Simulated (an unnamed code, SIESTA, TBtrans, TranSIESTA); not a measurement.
# Transport through Pb(111) with the stacking steps - - - -, part 3 of 4

Aim: how much does the transmission of Pb(111) with the stacking steps - - - - hang on the level of theory, and what does each level cost? The current runs along the third cell vector; the first and last atoms are layers of the leads.

SIESTA 5.4.2, TranSIESTA 5.4.2, TBtrans 5.4.2 and the unnamed code; PBE, numerical atomic orbitals (DZP), PseudoDojo norm-conserving files converted to PSML; other levels are named step by step (the session's first sound run).

So far, transmission at the Fermi level: step 4 (transmission at zero bias, case PBE, DZP) 1.06; step 5 (unnamed code, PBE, case plane waves) 1.05. Also open channels of the lead: step 4 1.23.

## Step 6: The junction at zero bias, case basis TZP

This step: PBE, numerical atomic orbitals (TZP), PseudoDojo norm-conserving files converted to PSML; open system by non-equilibrium Green functions (TranSIESTA 5.4.2).

Changed here: basis TZP. A smaller basis is cheaper as a rule and a larger one more complete; the conductance shows what that is worth. The electrode was run again at this level first.

Input file DEV.fdf:

```
SystemLabel DEV
NumberOfAtoms 17
NumberOfSpecies 1
%block ChemicalSpeciesLabel
  1 82 Pb
%endblock ChemicalSpeciesLabel
LatticeConstant 1.0 Ang
%block LatticeVectors
  3.556747 0.000000 0.000000
  1.778374 3.080233 0.000000
  0.000000 0.000000 49.369222
%endblock LatticeVectors
AtomicCoordinatesFormat Ang
%block AtomicCoordinatesAndAtomicSpecies
  0.000000 0.000000 1.452036 1
  1.778374 1.026744 4.356108 1
  3.556747 2.053489 7.260180 1
  0.000000 0.000000 10.164251 1
  1.778374 1.026744 13.068323 1
  3.556747 2.053489 15.972395 1
  1.778374 1.026744 18.876467 1
  0.000000 0.000000 21.780539 1
  3.556747 2.053489 24.684611 1
  1.778374 1.026744 27.588683 1
  3.556747 2.053489 30.492754 1
  0.000000 0.000000 33.396826 1
  1.778374 1.026744 36.300898 1
  3.556747 2.053489 39.204970 1
  0.000000 0.000000 42.109042 1
  1.778374 1.026744 45.013114 1
  3.556747 2.053489 47.917186 1
%endblock AtomicCoordinatesAndAtomicSpecies
XC.Functional GGA
XC.Authors PBE
PAO.BasisSize TZP
PAO.EnergyShift 0.01 Ry
PAO.SplitNorm 0.15
Mesh.Cutoff 250 Ry
ElectronicTemperature 300 K
Spin non-polarized
MaxSCFIterations 200
SCF.MustConverge true
SCF.DM.Tolerance 0.002
SCF.H.Tolerance 0.03 eV
TS.SCF.DM.Tolerance 0.0001
TS.SCF.H.Tolerance 2.205e-04 Ry
SCF.Mixer.Method Pulay
SCF.Mixer.Weight 0.05
SCF.Mixer.History 10
WriteMullikenPop 1
%block kgrid.MonkhorstPack
  8 0 0 0.0
  0 8 0 0.0
  0 0 2 0.0
%endblock kgrid.MonkhorstPack
%block TS.Elecs
  Left
  Right
%endblock TS.Elecs
%block TS.Elec.Left
  HS ELEC.TSHS
  DM-init bulk
  chemical-potential Left
  semi-inf-direction -A3
  electrode-position 1
  bulk true
  Eta 0.0001 eV
  Out-of-core true
  tbt.Out-of-core false
%endblock TS.Elec.Left
%block TS.Elec.Right
  HS ELEC.TSHS
  DM-init bulk
  chemical-potential Right
  semi-inf-direction +A3
  electrode-position end -1
  bulk true
  Eta 0.0001 eV
  Out-of-core true
  tbt.Out-of-core false
%endblock TS.Elec.Right
%block TS.ChemPots
  Left
  Right
%endblock TS.ChemPots
%block TS.ChemPot.Left
  mu V/2
  contour.eq
    begin
      C-Left
      T-Left
    end
%endblock TS.ChemPot.Left
%block TS.Contour.C-Left
  part circle
  from -40.0 eV + V/2 to -10 kT + V/2
  points 25
  method g-legendre
%endblock TS.Contour.C-Left
%block TS.Contour.T-Left
  part tail
  from prev to inf
  points 10
  method g-fermi
%endblock TS.Contour.T-Left
%block TS.ChemPot.Right
  mu -V/2
  contour.eq
    begin
      C-Right
      T-Right
    end
%endblock TS.ChemPot.Right
%block TS.Contour.C-Right
  part circle
  from -40.0 eV - V/2 to -10 kT - V/2
  points 25
  method g-legendre
%endblock TS.Contour.C-Right
%block TS.Contour.T-Right
  part tail
  from prev to inf
  points 10
  method g-fermi
%endblock TS.Contour.T-Right
TS.Elecs.Neglect.Principal true
TS.Contours.Eq.Pole 2.5 eV
%block TS.Contours.nEq
  neq
%endblock TS.Contours.nEq
%block TS.Contour.nEq.neq
  part line
  from -|V|/2 - 5 kT to |V|/2 + 5 kT
  delta 0.02 eV
  method mid-rule
%endblock TS.Contour.nEq.neq
Diag.ParallelOverK true
SaveElectrostaticPotential true
DM.UseSaveDM true
SolutionMethod transiesta
TS.Voltage 0 eV
TS.SCF.dQ.Converge false
TS.Contours.nEq.Eta 0.005 eV
```

Started as:

```
$ OMP_NUM_THREADS=1 mpirun -n 4 siesta DEV.fdf > tzp.scf0.out
```

What it wrote:

```text
[...]
initatomlists: Number of atoms, orbitals, and projectors:     17   374   306
siesta: k-grid: Number of k-points = 77
ts: Voltage                                         =    0.0000 Volts
Attempting to read DM, EDM from TSDE file... Failed...
Attempting to read DM from file... Failed...
InitMesh: MESH = 30 x 30 x 480 = 432000
[...]
iscf     Eharris(eV)        E_KS(eV)     FreeEng(eV)     dDmax    Ef(eV) dHmax(eV)
[...]
ts-scf:   14   -35810.358465   -35810.362438   -35810.362438  0.000222 -3.671434  0.020628
[...]
ts-scf:   16   -35810.366981   -35810.365996   -35810.365996  0.000072 -3.671434  0.003598
ts-q:   153.386    41.386     0.614    41.386     0.614  0.805E-03
ts-scf:   17   -35810.366128   -35810.366070   -35810.366070  0.000028 -3.671434  0.000962
[...]
SCF Convergence by DM+H criterion
max |DM_out - DM_in|         :     0.0000282968
max |H_out - H_in|      (eV) :     0.0009619104
     Q(TS) - Q(dev)          :     0.0008051753
SCF cycle converged after 17 iterations
Total charge                  [Q]  :    238.00081
Excess charge                [dQ]  :  8.05175E-04
siesta:         Total =  -32545.680193
siesta:         Fermi =      -3.671434
Job completed
```

The open region is not held to a fixed charge; it ends 8.1e-4 electron over neutrality, which is small.

## Step 7: Transmission at zero bias, case basis TZP

This step: PBE, numerical atomic orbitals (TZP), PseudoDojo norm-conserving files converted to PSML; open system by non-equilibrium Green functions (TBtrans 5.4.2).

Input file TBT.fdf:

```
TS.Voltage 0 eV
%block TBT.k
  14 0 0 0.0
  0 14 0 0.0
  0 0 1 0.0
%endblock TBT.k
%block TBT.Contour.line
  from -1.02 eV to 1.02 eV
  delta 0.04 eV
  method mid-rule
%endblock TBT.Contour.line
TBT.T.Bulk true
TBT.DOS.Gf true
TBT.T.Eig 0
TBT.Elecs.Eta 0.0001 eV
%include DEV.fdf
```

Started as:

```
$ OMP_NUM_THREADS=1 mpirun -n 4 tbtrans TBT.fdf > tzp.tbt0.out
```

What it wrote:

```text
[set-up: chosen lines alone; mixer, timer, moment and ruler lines and repeats of a warning are left out throughout]
                           *  WELCOME TO TBtrans  *
reinit: Reading from file TBT.fdf
reinit: System Label: DEV
tbt: Number of transport k-points = 100
tbt: Electronic temperature (reference)             =  300.0000 K
tbt: No applied bias
tbt:           >> Electrodes <<
tbt: >> Left
tbt:   Chemical shift                               =    0.000000 eV
tbt:   Electronic temperature                       =  300.000000 K
[...]
tbt:   Electronic temperature                       =  300.000000 K
tbt:   Electrode self-energy imaginary Eta          =  0.1000E-03 eV
ts:              >> TBtrans contour <<
 Left principal cell is perfect!
 Right principal cell is perfect!
Region (11): [A]-device
  [ 4 -- 14 ]
  [ 1 -- 3 ]
  [ 4 -- 5 ]
  [ 15 -- 17 ]
  [ 13 -- 14 ]
Region (6): [TRI] device region
tbt: Estimated file size of DEV.TBT.nc: 7.343 MB
[...]
Currents (ensure entire Fermi function window):
Left -> Right, V [V] / I [A]:  0.00000     V /  0.00000     A
Left -> Right, V [V] / P [W]:  0.00000     V /  0.00000     W
```

One spin. The transmission by energy, zero at the Fermi level:

```
energy (eV)  transmission
     -1.000         0.935
     -0.920         0.950
     -0.800         0.963
     -0.720          1.02
     -0.600          1.11
     -0.560          1.13
     -0.520          1.11
     -0.440          1.02
     -0.320         0.980
     -0.240         0.953
     -0.160         0.973
     -0.040          1.05
      0.000          1.06
      0.040          1.08
      0.160          1.08
      0.240          1.12
      0.320          1.16
      0.440          1.22
      0.520          1.23
      0.600          1.16
      0.720          1.07
      0.800          1.11
      0.920          1.25
      1.000          1.28
```

The conductance is 1.06 G0, 0.77 % under that of the case PBE, DZP. Per area that is a resistance of 0.00134 Ω µm², or 0.202 fΩ m² once the contact resistance of the lead's 1.245 channels (thermal mean) is taken off.

## Step 8: Self-consistent junction, 0 V, case basis SZ

This step: PBE, numerical atomic orbitals (SZ), PseudoDojo norm-conserving files converted to PSML; open system by non-equilibrium Green functions (TranSIESTA 5.4.2).

Changed here: basis SZ. A smaller basis is cheaper as a rule and a larger one more complete; the conductance shows what that is worth. The electrode was run again at this level first.

DEV.fdf, as its differences from that of step 6:

```diff
@@ -34,3 +34,3 @@
 XC.Authors PBE
-PAO.BasisSize TZP
+PAO.BasisSize SZ
 PAO.EnergyShift 0.01 Ry
```

Started as:

```
$ OMP_NUM_THREADS=1 mpirun -n 4 siesta DEV.fdf > sz.scf0.out
```

What it wrote:

```text
[...]
initatomlists: Number of atoms, orbitals, and projectors:     17   153   306
siesta: k-grid: Number of k-points = 77
ts: Voltage                                         =    0.0000 Volts
Attempting to read DM, EDM from TSDE file... Failed...
Attempting to read DM from file... Failed...
InitMesh: MESH = 30 x 30 x 480 = 432000
[...]
iscf     Eharris(eV)        E_KS(eV)     FreeEng(eV)     dDmax    Ef(eV) dHmax(eV)
[...]
ts-scf:    9   -35874.287392   -35874.283971   -35874.283971  0.000211 -3.139147  0.011462
[...]
ts-scf:   11   -35874.291734   -35874.287960   -35874.287960  0.000100 -3.139147  0.036534
ts-q:   153.636    41.634     0.363    41.634     0.365 -0.192E-02
ts-scf:   12   -35874.283972   -35874.286028   -35874.286028  0.000061 -3.139147  0.002555
[...]
SCF Convergence by DM+H criterion
max |DM_out - DM_in|         :     0.0000610557
max |H_out - H_in|      (eV) :     0.0025546555
     Q(TS) - Q(dev)          :    -0.0019238383
SCF cycle converged after 12 iterations
Total charge                  [Q]  :    237.99808
Excess charge                [dQ]  : -1.92384E-03
siesta:         Total =  -32527.054931
siesta:         Fermi =      -3.139147
Job completed
```

The open region is not held to a fixed charge; it ends 0.0019 electron under neutrality, which is small.

## Step 9: Transmission at zero bias, case basis SZ

This step: PBE, numerical atomic orbitals (SZ), PseudoDojo norm-conserving files converted to PSML; open system by non-equilibrium Green functions (TBtrans 5.4.2).

TBT.fdf is that of step 7.

Started as:

```
$ OMP_NUM_THREADS=1 mpirun -n 4 tbtrans TBT.fdf > sz.tbt0.out
```

What it wrote:

```text
[set-up: chosen lines alone; mixer, timer, moment and ruler lines and repeats of a warning are left out throughout]
                           *  WELCOME TO TBtrans  *
reinit: Reading from file TBT.fdf
reinit: System Label: DEV
tbt: Number of transport k-points = 100
tbt: Electronic temperature (reference)             =  300.0000 K
tbt: No applied bias
tbt:           >> Electrodes <<
tbt: >> Left
tbt:   Chemical shift                               =    0.000000 eV
tbt:   Electronic temperature                       =  300.000000 K
[...]
tbt:   Electronic temperature                       =  300.000000 K
tbt:   Electrode self-energy imaginary Eta          =  0.1000E-03 eV
ts:              >> TBtrans contour <<
 Left principal cell is perfect!
 Right principal cell is perfect!
Region (11): [A]-device
  [ 4 -- 14 ]
  [ 1 -- 3 ]
  [ 4 -- 5 ]
  [ 15 -- 17 ]
  [ 13 -- 14 ]
Region (7): [TRI] device region
tbt: Estimated file size of DEV.TBT.nc: 3.042 MB
[...]
Currents (ensure entire Fermi function window):
Left -> Right, V [V] / I [A]:  0.00000     V /  0.00000     A
Left -> Right, V [V] / P [W]:  0.00000     V /  0.00000     W
```

One spin. Table of transmission by energy, zero at the Fermi level:

energy (eV), transmission and a bar from the least value:
```
   -1.000       0.96 
   -0.960       0.96 
   -0.880       0.97 #
   -0.840       1.03 ########
   -0.800       1.05 ##########
   -0.720       1.12 #################
   -0.680       1.15 #####################
   -0.640       1.22 ############################
   -0.560       1.12 ##################
   -0.520       1.07 ############
   -0.440       1.04 #########
   -0.400       1.03 ########
   -0.360       1.01 ######
   -0.280       0.98 ##
   -0.240       0.98 ##
   -0.200       0.99 ###
   -0.120       1.03 ########
   -0.080       1.05 ##########
   -0.040       1.06 ###########
    0.000       1.10 ################
    0.040       1.11 #################
    0.080       1.11 #################
    0.120       1.09 ##############
    0.200       1.11 #################
    0.240       1.13 ##################
    0.280       1.12 ##################
    0.360       1.15 #####################
    0.400       1.16 ######################
    0.440       1.18 ########################
    0.520       1.23 ##############################
    0.560       1.23 #############################
    0.640       1.18 ########################
    0.680       1.14 ####################
    0.720       1.09 ##############
    0.800       1.06 ###########
    0.840       1.05 ##########
    0.880       1.11 ################
    0.960       1.16 ######################
    1.000       1.22 #############################
```

The conductance is 1.09 G0, 2.4 % over that of the case PBE, DZP. Per area that is a resistance of 0.00130 Ω µm², or 0.184 fΩ m² once the contact resistance of the lead's 1.270 channels (thermal mean) is taken off.

## Step 10: The junction at zero bias, case energy shift 0.02 Ry

This step: PBE, numerical atomic orbitals (DZP), PseudoDojo norm-conserving files converted to PSML; open system by non-equilibrium Green functions (TranSIESTA 5.4.2).

Changed here: energy shift 0.02 Ry. The energy shift sets how far the orbitals reach: a smaller one gives longer tails, which matter for tunnelling. The electrode was run again at this level first.

DEV.fdf, as its differences from that of step 8:

```diff
@@ -34,4 +34,4 @@
 XC.Authors PBE
-PAO.BasisSize SZ
-PAO.EnergyShift 0.01 Ry
+PAO.BasisSize DZP
+PAO.EnergyShift 0.02 Ry
 PAO.SplitNorm 0.15
```

Started as:

```
$ OMP_NUM_THREADS=1 mpirun -n 4 siesta DEV.fdf > short.scf0.out
```

What it wrote:

```text
[...]
initatomlists: Number of atoms, orbitals, and projectors:     17   306   306
siesta: k-grid: Number of k-points = 77
ts: Voltage                                         =    0.0000 Volts
Attempting to read DM, EDM from TSDE file... Failed...
Attempting to read DM from file... Failed...
InitMesh: MESH = 30 x 30 x 480 = 432000
[...]
iscf     Eharris(eV)        E_KS(eV)     FreeEng(eV)     dDmax    Ef(eV) dHmax(eV)
[...]
ts-scf:   10   -35807.644380   -35807.647052   -35807.647052  0.000109 -3.147080  0.014016
[...]
ts-scf:   12   -35807.646207   -35807.648588   -35807.648588  0.000070 -3.147080  0.009097
ts-q:   153.448    41.447     0.553    41.447     0.553  0.186E-03
ts-scf:   13   -35807.650214   -35807.649370   -35807.649370  0.000061 -3.147080  0.001605
[...]
SCF Convergence by DM+H criterion
max |DM_out - DM_in|         :     0.0000609926
max |H_out - H_in|      (eV) :     0.0016049501
     Q(TS) - Q(dev)          :     0.0001859588
SCF cycle converged after 13 iterations
Total charge                  [Q]  :    238.00019
Excess charge                [dQ]  :  1.85959E-04
siesta:         Total =  -32532.496662
siesta:         Fermi =      -3.147080
Job completed
```

The open region is not held to a fixed charge; it ends 1.9e-4 electron over neutrality, which is small.

## Step 11: Transmission at zero bias, case energy shift 0.02 Ry

This step: PBE, numerical atomic orbitals (DZP), PseudoDojo norm-conserving files converted to PSML; open system by non-equilibrium Green functions (TBtrans 5.4.2).

TBT.fdf is that of step 9.

Started as:

```
$ OMP_NUM_THREADS=1 mpirun -n 4 tbtrans TBT.fdf > short.tbt0.out
```

What it wrote:

```text
[set-up: chosen lines alone; mixer, timer, moment and ruler lines and repeats of a warning are left out throughout]
                           *  WELCOME TO TBtrans  *
reinit: Reading from file TBT.fdf
reinit: System Label: DEV
tbt: Number of transport k-points = 100
tbt: Electronic temperature (reference)             =  300.0000 K
tbt: No applied bias
tbt:           >> Electrodes <<
tbt: >> Left
tbt:   Chemical shift                               =    0.000000 eV
tbt:   Electronic temperature                       =  300.000000 K
[...]
tbt:   Electronic temperature                       =  300.000000 K
tbt:   Electrode self-energy imaginary Eta          =  0.1000E-03 eV
ts:              >> TBtrans contour <<
 Left principal cell is perfect!
 Right principal cell is perfect!
Region (11): [A]-device
  [ 4 -- 14 ]
  [ 1 -- 3 ]
  [ 4 -- 5 ]
  [ 15 -- 17 ]
  [ 13 -- 14 ]
Region (6): [TRI] device region
tbt: Estimated file size of DEV.TBT.nc: 6.019 MB
[...]
Currents (ensure entire Fermi function window):
Left -> Right, V [V] / I [A]:  0.00000     V /  0.00000     A
Left -> Right, V [V] / P [W]:  0.00000     V /  0.00000     W
```

One spin. Table of transmission by energy, zero at the Fermi level:

```
energy (eV)  transmission
     -1.000         0.938
     -0.920         0.952
     -0.800         0.963
     -0.720          1.03
     -0.600          1.11
     -0.560          1.14
     -0.520          1.12
     -0.440          1.02
     -0.320         0.989
     -0.240         0.957
     -0.160         0.976
     -0.040          1.05
      0.000          1.06
      0.040          1.08
      0.160          1.08
      0.240          1.12
      0.320          1.16
      0.440          1.23
      0.480          1.23
      0.520          1.23
      0.600          1.17
      0.720          1.07
      0.800          1.12
      0.920          1.26
      1.000          1.28
```

The conductance is 1.06 G0, within 0.5 % of that of the case PBE, DZP. Per area that is a resistance of 0.00133 Ω µm², or 0.199 fΩ m² once the contact resistance of the lead's 1.246 channels (thermal mean) is taken off.

## Step 12: Self-consistent junction, 0 V, case periodic cell

This step: PBE, numerical atomic orbitals (DZP), PseudoDojo norm-conserving files converted to PSML; periodic run of the junction (SIESTA 5.4.2).

Changed here: periodic cell. A periodic run needs no contour and no self-energies in its cycle; at zero bias it agrees with the open one where the leads screen well.

DEV.fdf, as its differences from that of step 10:

```diff
@@ -35,3 +35,3 @@
 PAO.BasisSize DZP
-PAO.EnergyShift 0.02 Ry
+PAO.EnergyShift 0.01 Ry
 PAO.SplitNorm 0.15
@@ -42,6 +42,4 @@
 SCF.MustConverge true
-SCF.DM.Tolerance 0.002
-SCF.H.Tolerance 0.03 eV
-TS.SCF.DM.Tolerance 0.0001
-TS.SCF.H.Tolerance 2.205e-04 Ry
+SCF.DM.Tolerance 0.0001
+SCF.H.Tolerance 0.001 eV
 SCF.Mixer.Method Pulay
@@ -139,5 +137,3 @@
 DM.UseSaveDM true
-SolutionMethod transiesta
-TS.Voltage 0 eV
-TS.SCF.dQ.Converge false
-TS.Contours.nEq.Eta 0.005 eV
+SolutionMethod diagon
+TS.HS.Save true
```

Started as:

```
$ OMP_NUM_THREADS=1 mpirun -n 4 siesta DEV.fdf > periodic.scf0.out
```

What it wrote:

```text
[...]
initatomlists: Number of atoms, orbitals, and projectors:     17   306   306
siesta: k-grid: Number of k-points = 77
Attempting to read DM from file... Failed...
InitMesh: MESH = 30 x 30 x 480 = 432000
[...]
iscf     Eharris(eV)        E_KS(eV)     FreeEng(eV)     dDmax    Ef(eV) dHmax(eV)
[...]
scf:   14   -32544.700198   -32544.700199   -32544.715034  0.000165 -3.194507  0.003315
   scf:   15   -32544.700199   -32544.700199   -32544.715037  0.000098 -3.194778  0.002291
   scf:   16   -32544.700196   -32544.700198   -32544.715038  0.000111 -3.195121  0.002535
   scf:   17   -32544.700198   -32544.700198   -32544.715039  0.000055 -3.195563  0.000331
[...]
SCF Convergence by DM+H criterion
max |DM_out - DM_in|         :     0.0000554442
max |H_out - H_in|      (eV) :     0.0003314777
SCF cycle converged after 17 iterations
siesta:         Total =  -32544.700198
siesta:         Fermi =      -3.195563
Job completed
```

Counted from each run's Fermi level, the end layer's on-site energies lie 0.0061 eV from those of the bulk electrode, a small step on average.

(Continued in part 4 of 4.)

[Logs are printed without paths, hosts, clocks, repeated set-up lines and the standing remarks that a program may print on its own settings, such as how far it seeks lower states.]

[Hosts, paths, dates, database ids (printed as entryN), source tags and the programs' standing remarks are cut or masked in the printed files.]

[The hand estimate by Mott's formula is printed only where it lies within 25 % of the full integral.]
